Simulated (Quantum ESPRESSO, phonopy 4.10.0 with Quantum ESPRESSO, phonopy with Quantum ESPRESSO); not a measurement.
# WS2, 2 layers: zone-centre modes from displaced atoms

Is this structure of WS2, 2 layers stable at the zone centre?

Method: DFT PBEsol+D3(BJ), plane waves, GBRV ultrasoft pseudopotentials (first level), in Quantum ESPRESSO 7.5.

**1. The structure**

The cell holds 6 atoms: 2 W and 4 S. Cell: a = 3.155 Å, b = 3.155 Å, c = 24.300 Å, α = 90.0°, β = 90.0°, γ = 120.0°. Vacuum lies along c.

Structure file:

```
W S
1.0
     1.57750   -2.73231    0.00000
     1.57750    2.73231    0.00000
     0.00000    0.00000   24.30000
W S
2 4
Direct
  0.33333 0.66667 0.37325
  0.66667 0.33333 0.62675
  0.66667 0.33333 0.43786
  0.66667 0.33333 0.30864
  0.33333 0.66667 0.69136
  0.33333 0.66667 0.56214
```

**2. The level's own cell, Quantum ESPRESSO PBEsol+D3(BJ)**

A level has its own equilibrium cell, which is sought here; levels that aren't relaxed below take the first one's cell. Plane waves with GBRV ultrasoft potentials: the basis doesn't move with the atoms and converges with the cutoff.

Input file relax.py:

```python
import os
import numpy as np
from ase.io import read, write
from ase.calculators.espresso import Espresso, EspressoProfile
from ase.constraints import FixSymmetry
from ase.optimize import BFGS
from ase.filters import FrechetCellFilter

def calculator(label):
    return Espresso(profile=EspressoProfile(command='mpirun -n 4 pw.x -nk 4', pseudo_dir=os.path.abspath('pseudo')), directory=label,
                    pseudopotentials={'W': 'W.upf', 'S': 'S.upf'}, kpts=(9, 9, 1),
                    input_data=dict(ecutwfc=54.0, ecutrho=324.0, occupations='smearing', smearing='gaussian', degauss=0.002, conv_thr=1e-10,
                                    mixing_beta=0.7, electron_maxstep=200, tprnfor=True, tstress=True, disk_io='none', vdw_corr='dft-d3', dftd3_version=4))

atoms = read('POSCAR')
atoms.set_constraint(FixSymmetry(atoms, symprec=1e-3))
atoms.calc = calculator('relax')
opt = BFGS(FrechetCellFilter(atoms, mask=[1, 1, 0, 0, 0, 1]), trajectory='relax.traj')
if not opt.run(fmax=0.002, steps=80):
    raise RuntimeError('relaxation not converged')
print('cell', atoms.cell.cellpar().round(4), 'volume per atom', round(atoms.get_volume() / len(atoms), 4))
```

Input file POSCAR:

```
W  S 
 1.0000000000000000
     1.5774999999999999   -2.7323101489399035    0.0000000000000000
     1.5774999999999999    2.7323101489399035    0.0000000000000000
     0.0000000000000000    0.0000000000000000   24.3000000000000007
 W   S  
   2   4
Direct
  0.3333333333333333  0.6666666666666666  0.3732510288065844
  0.6666666666666666  0.3333333333333334  0.6267489711934157
  0.6666666666666666  0.3333333333333334  0.4378600823045268
  0.6666666666666666  0.3333333333333334  0.3086419753086420
  0.3333333333333333  0.6666666666666666  0.6913580246913581
  0.3333333333333333  0.6666666666666666  0.5621399176954732
```

Run with:

```console
$ python relax.py
```

The program printed:

```text
[banners, grids, parts of the stress and lines that vanish by symmetry left out]
[clock times left out]
Step          Energy          fmax
BFGS:    0    -5641.778850        0.409636
BFGS:    1    -5641.784168        0.355154
BFGS:    2    -5641.797189        0.227599
BFGS:    3    -5641.799466        0.221042
[...]
BFGS:   12    -5641.820131        0.020394
BFGS:   13    -5641.820195        0.000891
cell [  3.1228   3.1228  24.3     90.      90.     120.    ] volume per atom 34.203
```

Elapsed: 13 min, on 4 MPI ranks of Arm Neoverse V1, shared host.

Step by step:

| step | energy less that of the first step (eV) | largest force (eV/Å) | volume (Å³) |
| --- | --- | --- | --- |
| 1 | 0.0000 | 0.1683 | 209.48 |
| 2 | -0.0053 | 0.1106 | 209.07 |
| 3 | -0.0183 | 0.2276 | 206.95 |
| 4 | -0.0206 | 0.2210 | 206.50 |
| 5 | -0.0274 | 0.0785 | 204.66 |
| 6 | -0.0277 | 0.0407 | 204.65 |
| 7 | -0.0280 | 0.0646 | 204.72 |
| 8 | -0.0286 | 0.0986 | 204.81 |
| 9 | -0.0300 | 0.1522 | 204.99 |
| 10 | -0.0327 | 0.2038 | 205.22 |
| 11 | -0.0367 | 0.2100 | 205.45 |
| 12 | -0.0399 | 0.1283 | 205.49 |
| 13 | -0.0413 | 0.0204 | 205.33 |
| 14 | -0.0413 | 0.0009 | 205.22 |

| cell as run | before | after | change |
| --- | --- | --- | --- |
| a (Å) | 3.155 | 3.123 | -1.0 % |
| b (Å) | 3.155 | 3.123 | -1.0 % |

The atoms that moved most (Å, along periodic axes as changes of fractional coordinates times the final cell, across vacuum about the mean position):

| atom | dx | dy | dz | length |
| --- | --- | --- | --- | --- |
| S6 | 0.000 | 0.000 | -0.119 | 0.119 |
| S3 | 0.000 | 0.000 | 0.119 | 0.119 |
| W1 | 0.000 | 0.000 | 0.116 | 0.116 |
| W2 | 0.000 | 0.000 | -0.116 | 0.116 |
| S4 | 0.000 | 0.000 | 0.113 | 0.113 |
| S5 | 0.000 | 0.000 | -0.113 | 0.113 |

Final coordinates:

```
CELL_PARAMETERS angstrom
1.56138 -2.70439 0.00000
1.56138 2.70439 0.00000
0.00000 0.00000 24.30000
ATOMIC_POSITIONS crystal
W 0.33333 0.66667 0.37804
W 0.66667 0.33333 0.62196
S 0.66667 0.33333 0.44277
S 0.66667 0.33333 0.31329
S 0.33333 0.66667 0.68671
S 0.33333 0.66667 0.55723
```

Numbers from this step:

| Item | Value |
| --- | --- |
| area per atom | 1.408 Å² |

The cutoff is raised for this step, since the stress converges more slowly than the forces and a low one would shrink the cell.

**3. Displaced cells, Quantum ESPRESSO PBEsol+D3(BJ) (own cell)**

At the zone centre all cells move alike, so single atoms of the unit cell are moved, by 0.02 Å along the few directions that symmetry leaves unlike.

Input file forces.py:

```python
import os
import numpy as np
from ase.io import read, write
from ase.calculators.espresso import Espresso, EspressoProfile
from glob import glob

def calculator(label):
    return Espresso(profile=EspressoProfile(command='mpirun -n 4 pw.x -nk 4', pseudo_dir=os.path.abspath('pseudo')), directory=label,
                    pseudopotentials={'W': 'W.upf', 'S': 'S.upf'}, kpts=(9, 9, 1),
                    input_data=dict(ecutwfc=40.0, ecutrho=240.0, occupations='smearing', smearing='gaussian', degauss=0.002, conv_thr=1e-10,
                                    mixing_beta=0.7, electron_maxstep=200, tprnfor=True, tstress=False, disk_io='none', vdw_corr='dft-d3', dftd3_version=4))

forces = []
for name in sorted(glob('POSCAR-*')):
    atoms = read(name, format='vasp')
    atoms.calc = calculator(name.replace('POSCAR', 'disp'))
    forces.append(atoms.get_forces())
    print(name, 'energy', round(atoms.get_potential_energy(), 6), 'eV  largest force', round(float(abs(forces[-1]).max()), 5), 'eV/A', flush=True)
np.save('forces.npy', np.array(forces))
```

Input file POSCAR:

```
W  S 
 1.0000000000000000
     1.5613829251524851   -2.7043945564346186    0.0000000000000000
     1.5613829251524856    2.7043945564346186    0.0000000000000000
     0.0000000000000000    0.0000000000000000   24.2999999999999972
 W   S  
   2   4
Direct
  0.3333333333333333  0.6666666666666666  0.3780412000000000
  0.6666666666666665  0.3333333333333333  0.6219588000000001
  0.6666666666666665  0.3333333333333333  0.4427653000000000
  0.6666666666666665  0.3333333333333333  0.3132878000000000
  0.3333333333333333  0.6666666666666666  0.6867122000000001
  0.3333333333333333  0.6666666666666666  0.5572347000000000
```

Input file displace.py:

```python
import phonopy
from phonopy.interface.calculator import read_crystal_structure, write_supercells_with_displacements

cell, info = read_crystal_structure('POSCAR', interface_mode='vasp')
ph = phonopy.Phonopy(cell, supercell_matrix=[1, 1, 1], primitive_matrix='P')
ph.generate_displacements(distance=0.02, is_diagonal=False)
write_supercells_with_displacements('vasp', ph.supercell, ph.supercells_with_displacements)
ph.save('phonopy_disp.yaml')
print(len(ph.supercells_with_displacements), 'displaced supercells of', len(ph.supercell), 'atoms')
```

Run with:

```console
$ python displace.py
$ python forces.py
```

The program printed:

```text
[banners, grids, parts of the stress and lines that vanish by symmetry left out]
POSCAR-001 energy -5641.663228 eV  largest force 0.39184 eV/A
POSCAR-002 energy -5641.660895 eV  largest force 0.68431 eV/A
[...]
POSCAR-008 energy -5641.66382 eV  largest force 0.39139 eV/A
POSCAR-009 energy -5641.664075 eV  largest force 0.36767 eV/A
```

It took 7.5 min on 4 MPI ranks.

The largest force components lie between 0.19 and 0.68 eV/Å. The forces are taken at 40 Ry, well under the cutoff of the relaxation, so they carry a larger basis error.

**4. Force constants by phonopy, Quantum ESPRESSO PBEsol+D3(BJ) (own cell)**

Forces over shifts give the constants, symmetry fills in the rest, and the drift of the forces is removed so that the acoustic modes vanish at Γ.

Input file phonons.py:

```python
import numpy as np
import phonopy

ph = phonopy.load('phonopy_disp.yaml', produce_fc=False, is_nac=False)
f = np.load('forces.npy')
ph.forces = f - f.mean(axis=1, keepdims=True)
ph.produce_force_constants()
ph.symmetrize_force_constants()
ph.run_qpoints([[0, 0, 0]])
print('THz', np.round(ph.qpoints.frequencies[0], 3))
ph.set_irreps([0, 0, 0], degeneracy_tolerance=0.05)
ph.show_irreps()
```

Run with:

```console
$ python phonons.py
```

The program printed:

```text
THz [-0.    -0.     0.     0.741  0.741  1.249  8.932  8.932  8.997  8.997
 10.762 10.762 10.762 10.762 12.563 12.692 13.246 13.335]

-------------------------------
  Irreducible representations
-------------------------------
q-point: [0. 0. 0.]
Point group: -3m
Point group at q-point: -3m

Original rotation matrices:

     1         2         3         4         5         6
 --------  --------  --------  --------  --------  --------
  1  0  0  -1  0  0   0 -1  0   0  1  0  -1  1  0   1 -1  0
  0  1  0   0 -1  0   1 -1  0  -1  1  0  -1  0  0   1  0  0
  0  0  1   0  0 -1   0  0  1   0  0 -1   0  0  1   0  0 -1

     7         8         9        10        11        12
 --------  --------  --------  --------  --------  --------
  0  1  0   0 -1  0   1 -1  0  -1  1  0  -1  0  0   1  0  0
  1  0  0  -1  0  0   0 -1  0   0  1  0  -1  1  0   1 -1  0
  0  0 -1   0  0  1   0  0 -1   0  0  1   0  0 -1   0  0  1

Transformation matrix:

 1.000  0.000  0.000
-0.000  1.000  0.000
 0.000  0.000  1.000

Rotation matrices after transformation matrix:

     E         i        C3        S6        C3        S6
 --------  --------  --------  --------  --------  --------
  1  0  0  -1  0  0   0 -1  0   0  1  0  -1  1  0   1 -1  0
  0  1  0   0 -1  0   1 -1  0  -1  1  0  -1  0  0   1  0  0
  0  0  1   0  0 -1   0  0  1   0  0 -1   0  0  1   0  0 -1

    C2'       sgd       C2'       sgd       C2'       sgd
 --------  --------  --------  --------  --------  --------
  0  1  0   0 -1  0   1 -1  0  -1  1  0  -1  0  0   1  0  0
  1  0  0  -1  0  0   0 -1  0   0  1  0  -1  1  0   1 -1  0
  0  0 -1   0  0  1   0  0 -1   0  0  1   0  0 -1   0  0  1

Character table:

  1 (  -0.000): Not found. Try adjusting tolerance value in IRREPS.
    ( 3,   0.0) ( 3, 180.0) ( 0,   0.0) ( 0,   0.0) ( 0,   0.0) ( 0,   0.0)
    ( 1, 180.0) ( 1,   0.0) ( 1, 180.0) ( 1,   0.0) ( 1, 180.0) ( 1,   0.0)

  4 (   0.741): Eg
    ( 2,   0.0) ( 2,   0.0) ( 1, 180.0) ( 1, 180.0) ( 1, 180.0) ( 1, 180.0)
    ( 0,   0.0) ( 0,   0.0) ( 0,   0.0) ( 0,   0.0) ( 0,   0.0) ( 0,   0.0)

  6 (   1.249): A1g
    ( 1,   0.0) ( 1,   0.0) ( 1,   0.0) ( 1,   0.0) ( 1,   0.0) ( 1,   0.0)
    ( 1,   0.0) ( 1,   0.0) ( 1,   0.0) ( 1,   0.0) ( 1,   0.0) ( 1,   0.0)

  7 (   8.932): Eu
    ( 2,   0.0) ( 2, 180.0) ( 1, 180.0) ( 1,   0.0) ( 1, 180.0) ( 1,   0.0)
    ( 0,   0.0) ( 0,   0.0) ( 0,   0.0) ( 0,   0.0) ( 0,   0.0) ( 0,   0.0)

  9 (   8.997): Eg
    ( 2,   0.0) ( 2,   0.0) ( 1, 180.0) ( 1, 180.0) ( 1, 180.0) ( 1, 180.0)
    ( 0,   0.0) ( 0,   0.0) ( 0,   0.0) ( 0,   0.0) ( 0,   0.0) ( 0,   0.0)

 11 (  10.762): Not found. Try adjusting tolerance value in IRREPS.
    ( 4,   0.0) ( 0,   0.0) ( 2, 180.0) ( 0,   0.0) ( 2, 180.0) ( 0,   0.0)
    ( 0,   0.0) ( 0,   0.0) ( 0,   0.0) ( 0,   0.0) ( 0,   0.0) ( 0,   0.0)

 15 (  12.563): A2u
    ( 1,   0.0) ( 1, 180.0) ( 1,   0.0) ( 1, 180.0) ( 1,   0.0) ( 1, 180.0)
    ( 1, 180.0) ( 1,   0.0) ( 1, 180.0) ( 1,   0.0) ( 1, 180.0) ( 1,   0.0)

 16 (  12.692): A1g
    ( 1,   0.0) ( 1,   0.0) ( 1,   0.0) ( 1,   0.0) ( 1,   0.0) ( 1,   0.0)
    ( 1,   0.0) ( 1,   0.0) ( 1,   0.0) ( 1,   0.0) ( 1,   0.0) ( 1,   0.0)

 17 (  13.246): A2u
    ( 1,   0.0) ( 1, 180.0) ( 1,   0.0) ( 1, 180.0) ( 1,   0.0) ( 1, 180.0)
    ( 1, 180.0) ( 1,   0.0) ( 1, 180.0) ( 1,   0.0) ( 1, 180.0) ( 1,   0.0)

 18 (  13.335): A1g
    ( 1,   0.0) ( 1,   0.0) ( 1,   0.0) ( 1,   0.0) ( 1,   0.0) ( 1,   0.0)
    ( 1,   0.0) ( 1,   0.0) ( 1,   0.0) ( 1,   0.0) ( 1,   0.0) ( 1,   0.0)
```

Numbers from this step:

* highest optical zone-centre mode (no LO-TO term): 444.8 cm⁻¹
* lowest optical zone-centre mode: 24.73 cm⁻¹

No LO-TO term; unit eigenvectors of the mass-weighted matrix. The modes at Γ (shares of kinetic energy by element, %):

| mode | frequency (cm⁻¹) | W % | S % |
| --- | --- | --- | --- |
| 1 | 0.0 | 74 | 26 |
| 2 | 0.0 | 74 | 26 |
| 3 | 0.0 | 74 | 26 |
| 4 | 24.7 | 74 | 26 |
| 5 | 24.7 | 74 | 26 |
| 6 | 41.7 | 75 | 25 |
| 7 | 297.9 | 0 | 100 |
| 8 | 297.9 | 0 | 100 |
| 9 | 300.1 | 0 | 100 |
| 10 | 300.1 | 0 | 100 |
| 11 | 359.0 | 26 | 74 |
| 12 | 359.0 | 26 | 74 |
| 13 | 359.0 | 26 | 74 |
| 14 | 359.0 | 26 | 74 |
| 15 | 419.1 | 0 | 100 |
| 16 | 423.4 | 0 | 100 |
| 17 | 441.8 | 26 | 74 |
| 18 | 444.8 | 25 | 75 |

Displacements in mode 4 (24.7 cm⁻¹), the largest set to 1:
```
W1  -0.99  0.05  0.00
W2   0.99 -0.05  0.00
S3  -0.96  0.05  0.00
S4  -1.00  0.06  0.00
S5   1.00 -0.06  0.00
S6   0.96 -0.05  0.00
```

Displacements in mode 17 (441.8 cm⁻¹), the largest set to 1:
```
W1   0.00  0.00 -0.33
W2   0.00  0.00 -0.33
S3   0.00  0.00  0.91
S4   0.00  0.00  1.00
S5   0.00  0.00  1.00
S6   0.00  0.00  0.91
```

The lowest optical mode at Γ lies at 25 cm⁻¹. The 3 lowest optical modes, in which whole layers slide or breathe, lie at 25 and 42 cm⁻¹.

**5. The level's own cell, Quantum ESPRESSO PBEsol+D2**

A level has its own equilibrium cell, which is sought here; levels that aren't relaxed below take the first one's cell. Plane waves with GBRV ultrasoft potentials: the basis doesn't move with the atoms and converges with the cutoff.

The potential files stay those of the level before.

This step: DFT PBEsol+D2, plane waves, GBRV ultrasoft pseudopotentials (Quantum ESPRESSO 7.5).

Edit relax.py of step 2 so:

```diff
@@ -12,3 +12,3 @@
                     input_data=dict(ecutwfc=54.0, ecutrho=324.0, occupations='smearing', smearing='gaussian', degauss=0.002, conv_thr=1e-10,
-                                    mixing_beta=0.7, electron_maxstep=200, tprnfor=True, tstress=True, disk_io='none', vdw_corr='dft-d3', dftd3_version=4))
+                                    mixing_beta=0.7, electron_maxstep=200, tprnfor=True, tstress=True, disk_io='none', vdw_corr='grimme-d2'))
```

POSCAR is that of step 3.

Run with:

```console
$ python relax.py
```

The program printed:

```text
[banners, grids, parts of the stress and lines that vanish by symmetry left out]
[clock times left out]
Step          Energy          fmax
BFGS:    0    -5642.039779        0.136010
BFGS:    1    -5642.040483        0.128336
BFGS:    2    -5642.043484        0.114914
BFGS:    3    -5642.044470        0.093923
[...]
BFGS:   13    -5642.045525        0.010984
BFGS:   14    -5642.045535        0.001649
cell [  3.1395   3.1395  24.3     90.      90.     120.    ] volume per atom 34.5696
```

The job ended after 14 min (4 MPI ranks).

The steps of the relaxation:

| step | energy less that of the first step (eV) | largest force (eV/Å) | volume (Å³) |
| --- | --- | --- | --- |
| 1 | 0.0000 | 0.0628 | 205.22 |
| 2 | -0.0007 | 0.0385 | 205.35 |
| 3 | -0.0037 | 0.1149 | 206.39 |
| 4 | -0.0047 | 0.0939 | 206.94 |
| 5 | -0.0052 | 0.0363 | 207.36 |
| 6 | -0.0053 | 0.0176 | 207.38 |
| 7 | -0.0053 | 0.0165 | 207.37 |
| 8 | -0.0053 | 0.0206 | 207.36 |
| 9 | -0.0053 | 0.0193 | 207.37 |
| 10 | -0.0054 | 0.0278 | 207.39 |
| 11 | -0.0055 | 0.0391 | 207.42 |
| 12 | -0.0056 | 0.0409 | 207.46 |
| 13 | -0.0057 | 0.0261 | 207.47 |
| 14 | -0.0057 | 0.0110 | 207.44 |
| 15 | -0.0058 | 0.0016 | 207.42 |

| cell as run | before | after | change |
| --- | --- | --- | --- |
| a (Å) | 3.123 | 3.139 | +0.5 % |
| b (Å) | 3.123 | 3.139 | +0.5 % |

The atoms that moved most (Å, along periodic axes as changes of fractional coordinates times the final cell, across vacuum about the mean position):

| atom | dx | dy | dz | length |
| --- | --- | --- | --- | --- |
| S5 | 0.000 | 0.000 | -0.028 | 0.028 |
| S4 | 0.000 | 0.000 | 0.028 | 0.028 |
| W2 | 0.000 | 0.000 | -0.021 | 0.021 |
| W1 | 0.000 | 0.000 | 0.021 | 0.021 |
| S3 | 0.000 | 0.000 | 0.011 | 0.011 |
| S6 | 0.000 | 0.000 | -0.011 | 0.011 |

Final coordinates:

```
CELL_PARAMETERS angstrom
1.56973 -2.71885 0.00000
1.56973 2.71885 0.00000
0.00000 0.00000 24.30000
ATOMIC_POSITIONS crystal
W 0.33333 0.66667 0.37890
W 0.66667 0.33333 0.62110
S 0.66667 0.33333 0.44320
S 0.66667 0.33333 0.31443
S 0.33333 0.66667 0.68557
S 0.33333 0.66667 0.55680
```

Numbers from this step:

```
area per atom : 1.423 Å²
```

The cutoff is raised for this step, since the stress converges more slowly than the forces and a low one would shrink the cell.

**6. Displaced cells, Quantum ESPRESSO PBEsol+D2 (own cell)**

Edit forces.py of step 3 so:

```diff
@@ -10,3 +10,3 @@
                     input_data=dict(ecutwfc=40.0, ecutrho=240.0, occupations='smearing', smearing='gaussian', degauss=0.002, conv_thr=1e-10,
-                                    mixing_beta=0.7, electron_maxstep=200, tprnfor=True, tstress=False, disk_io='none', vdw_corr='dft-d3', dftd3_version=4))
+                                    mixing_beta=0.7, electron_maxstep=200, tprnfor=True, tstress=False, disk_io='none', vdw_corr='grimme-d2'))
```

Input file POSCAR:

```
W  S 
 1.0000000000000000
     1.5697288974281336   -2.7188502044546028    0.0000000000000000
     1.5697288974281343    2.7188502044546032    0.0000000000000000
     0.0000000000000000    0.0000000000000000   24.2999999999999972
 W   S  
   2   4
Direct
  0.3333333333333331  0.6666666666666665  0.3788997000000000
  0.6666666666666665  0.3333333333333333  0.6211003000000000
  0.6666666666666665  0.3333333333333333  0.4431978000000000
  0.6666666666666665  0.3333333333333333  0.3144336000000000
  0.3333333333333331  0.6666666666666665  0.6855664000000001
  0.3333333333333331  0.6666666666666665  0.5568022000000000
```

displace.py is that of step 3.

Run with:

```console
$ python displace.py
$ python forces.py
```

The program printed:

```text
[banners, grids, parts of the stress and lines that vanish by symmetry left out]
POSCAR-001 energy -5641.888076 eV  largest force 0.38813 eV/A
POSCAR-002 energy -5641.885743 eV  largest force 0.67887 eV/A
[...]
POSCAR-008 energy -5641.888681 eV  largest force 0.38692 eV/A
POSCAR-009 energy -5641.888895 eV  largest force 0.36503 eV/A
```

Elapsed: 8 min, on 4 MPI ranks; 32 min of CPU time.

The largest force components lie between 0.19 and 0.68 eV/Å. The forces are taken at 40 Ry, well under the cutoff of the relaxation, so they carry a larger basis error.

(Continued in part 2 of 2.)

[Host names and launcher messages were left out of these logs when they were recorded.]

[Logs are printed without paths, hosts, clocks, repeated set-up lines and the standing remarks that a program may print on its own settings, such as how far it seeks lower states.]

[Hosts, paths, dates, database ids (printed as entryN), source tags and the programs' standing remarks are cut or masked in the printed files.]
